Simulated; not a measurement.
# Moving the knobs of a GW run on LuSb (honeycomb monolayer)

A base run on LuSb (honeycomb monolayer), then changed inputs.

Method: G0W0 on PBE, plane waves, PAW.

This is a report of a sequence of runs, with most program output left out.

In doubt: one-shot GW on d or f shells is unsure, so the values of those runs are not to be relied on; GW ran without a cut-off Coulomb interaction for the vacuum (step 5), so the values of those runs are not to be relied on.

## 1. Set-up

The cell holds 2 atoms: 1 Lu and 1 Sb. Its edges and angles: a = 4.979 Å, b = 4.979 Å, c = 23.200 Å, α = 90.0°, β = 90.0°, γ = 120.0°. Vacuum lies along c.

The structure was relaxed with PBE. The runs that relaxed it are not among those shown. Spin-orbit coupling is left out unless a step names it. The default PAW set here is soft_2. Its files were made with PBE. The Coulomb interaction is cut off across the vacuum.

## 2. The base run: 3×3×1 mesh, 307 empty bands, screening to 42 eV

Now the one-shot GW correction: screening in the RPA, then the self-energy of the levels asked for.

input.yaml

```yaml
crystal:
  lattice:
    - [4.9792884768, 0.0, 0.0]
    - [-2.4896442384, 4.3121903137, 0.0]
    - [0.0, 0.0, 23.2]
  atoms:
    - { symbol: Lu, position: [0.3333333333, 0.6666666667, 0.4998709383] }
    - { symbol: Sb, position: [0.6666666667, 0.3333333333, 0.5001290617] }
  periodic: [true, true, false]
kpoints:
  mp_grid: { grid: [3, 3, 1] }
hamiltonian:
  xc: pbe
scf:
  occupations: { method: fixed }
gw:
  n_empty_bands: 307
  ecut_chi: 42.0
  qp_bands: [v2, c2]
  qp_kpoints: band_edges
  screening: { model: contour_deformation }
```

The run is started by

```bash
dft run input.yaml --threads 4 --pin off --max-ram 13824MiB --backend cpu --events-out ev --progress --plain --runs-dir out
```

Run time: 45 s. Hardware: 4 threads of Arm Neoverse V1, shared host; peak memory 2.8 GiB.

Numbers from this step:

| Item | Value |
| --- | --- |
| bands summed | 327 |
| plane waves in the screening matrix | 319 |
| q-points in the mesh | 9 |
| G0W0 gap on the mesh | 3.025 eV |
| k of the valence top | 0.3333, 0.3333, 0 |
| k of the conduction bottom | 0, 0, 0 |
| starting gap on the mesh | 1.688 eV |
| Z at the valence top | 0.7168 |
| Z at the conduction bottom | 0.7324 |
| least direct G0W0 gap on the computed points | 3.250 eV |

The gap on the mesh goes from 1.69 eV to 3.03 eV, a correction of +1.34 eV. Between the two edge states, bare exchange in place of the xc potential would open the gap by 5.75 eV, and correlation takes back 4.41 eV.

## 3. Variant: frequency model

Changes to input.yaml since step 2:

```diff
@@ -20,2 +20,2 @@
   qp_kpoints: band_edges
-  screening: { model: contour_deformation }
+  screening: { model: godby_needs }
```

The job ended after 46 s (4 threads; peak memory 2.8 GiB; 2.8 min of CPU time).

The G0W0 gap on the mesh is 3.223 eV.

Against the base:

| setting | base | variant |
| --- | --- | --- |
| frequency model | contour deformation | plasmon pole |

| quantity | variant | base |
| --- | --- | --- |
| starting gap on the mesh | 1.688 | 1.688 |
| G0W0 gap on the mesh | 3.223 | 3.025 |
| least direct G0W0 gap on the computed points | 3.483 | 3.250 |
| Z at the valence top | 0.785 | 0.717 |
| Z at the conduction bottom | 0.813 | 0.732 |

## 4. Variant: taller cell

The cell differs from the one that the last finished run ended in (c 23.200 → 35.200 Å).

input.yaml

```yaml
crystal:
  lattice:
    - [4.9792884768, 0.0, 0.0]
    - [-2.4896442384, 4.3121903137, 0.0]
    - [0.0, 0.0, 35.2]
  atoms:
    - { symbol: Lu, position: [0.3333333333, 0.6666666667, 0.4999149366] }
    - { symbol: Sb, position: [0.6666666667, 0.3333333333, 0.5000850634] }
  periodic: [true, true, false]
kpoints:
  mp_grid: { grid: [3, 3, 1] }
hamiltonian:
  xc: pbe
scf:
  occupations: { method: fixed }
gw:
  n_empty_bands: 467
  ecut_chi: 42.0
  qp_bands: [v2, c2]
  qp_kpoints: band_edges
  screening: { model: contour_deformation }
```

Run time: 2.1 min. Hardware: 4 threads; peak memory 5.4 GiB; 7.9 min of CPU time.

The G0W0 gap on the mesh is 3.024 eV.

Against the base:

| setting | base | variant |
| --- | --- | --- |
| empty bands | 307 | 467 |
| cell height (Å) | 23.2 | 35.2 |

| quantity | variant | base |
| --- | --- | --- |
| starting gap on the mesh | 1.688 | 1.688 |
| G0W0 gap on the mesh | 3.024 | 3.025 |
| least direct G0W0 gap on the computed points | 3.249 | 3.250 |
| Z at the valence top | 0.717 | 0.717 |
| Z at the conduction bottom | 0.732 | 0.732 |

## 5. Variant: repeated sheets, Coulomb interaction not cut

The cell differs from the one that the last finished run ended in (c 35.200 → 16.000 Å).

input.yaml

```yaml
crystal:
  lattice:
    - [4.9792884768, 0.0, 0.0]
    - [-2.4896442384, 4.3121903137, 0.0]
    - [0.0, 0.0, 16.0]
  atoms:
    - { symbol: Lu, position: [0.3333333333, 0.6666666667, 0.4998128605] }
    - { symbol: Sb, position: [0.6666666667, 0.3333333333, 0.5001871395] }
  periodic: [true, true, true]
kpoints:
  mp_grid: { grid: [3, 3, 1] }
hamiltonian:
  xc: pbe
scf:
  occupations: { method: fixed }
gw:
  n_empty_bands: 212
  ecut_chi: 42.0
  qp_bands: [v2, c2]
  qp_kpoints: band_edges
  screening: { model: contour_deformation }
```

It took 15 s on 4 threads; peak memory 1.5 GiB.

Against the base:

| setting | base | variant |
| --- | --- | --- |
| empty bands | 307 | 212 |
| cell height (Å) | 23.2 | 16.0 |
| Coulomb cut-off | across the vacuum | none |

| quantity | variant | base |
| --- | --- | --- |
| starting gap on the mesh | 1.688 | 1.688 |
| G0W0 gap on the mesh | 2.941 | 3.025 |
| least direct G0W0 gap on the computed points | 3.187 | 3.250 |
| Z at the valence top | 0.712 | 0.717 |
| Z at the conduction bottom | 0.727 | 0.732 |

## 6. What came out

| Quantity | Value |
| --- | --- |
| base | 3.03 eV, 45 s |
| frequency model | 3.22 eV, 46 s |
| taller cell | 3.02 eV, 2.1 min |
| repeated sheets, Coulomb interaction not cut | 2.94 eV, 15 s |

In words: Frequency model: the gap moves by +0.20 eV. Taller cell: the gap moves by −0.001 eV and the time by a factor of 2.7. The variant differs from the base in empty bands and cell height together, so the change can't be laid to one of them. Repeated sheets, Coulomb interaction not cut: the gap moves by −0.08 eV and the time by a factor of 0.32; such settings are too crude to quote. The variant differs from the base in empty bands, cell height and Coulomb cut-off together, so the change can't be laid to one of them. All runs here use a coarse mesh and modest cutoffs; they test settings and are not final values. The mesh in the plane is coarse for a sheet; gap and any exciton binding can still move on denser ones. The many-body steps are scalar-relativistic: spin-orbit coupling is not in them.

[Paths, hosts, dates, memory and timing lines, banners, echoed tables and standing remarks are left out of the program output.]

[Logs are printed without paths, hosts, clocks, repeated set-up lines and the standing remarks that a program may print on its own settings, such as how far it seeks lower states.]

[Runs of the session that timed out or met a known fault of the program may be left out.]

[Cells called generated may have been cut or substituted from an entry of the Crystallography Open Database or the Materials Project.]

[Hosts, paths, dates, database ids (printed as entryN), source tags and the programs' standing remarks are cut or masked in the printed files.]
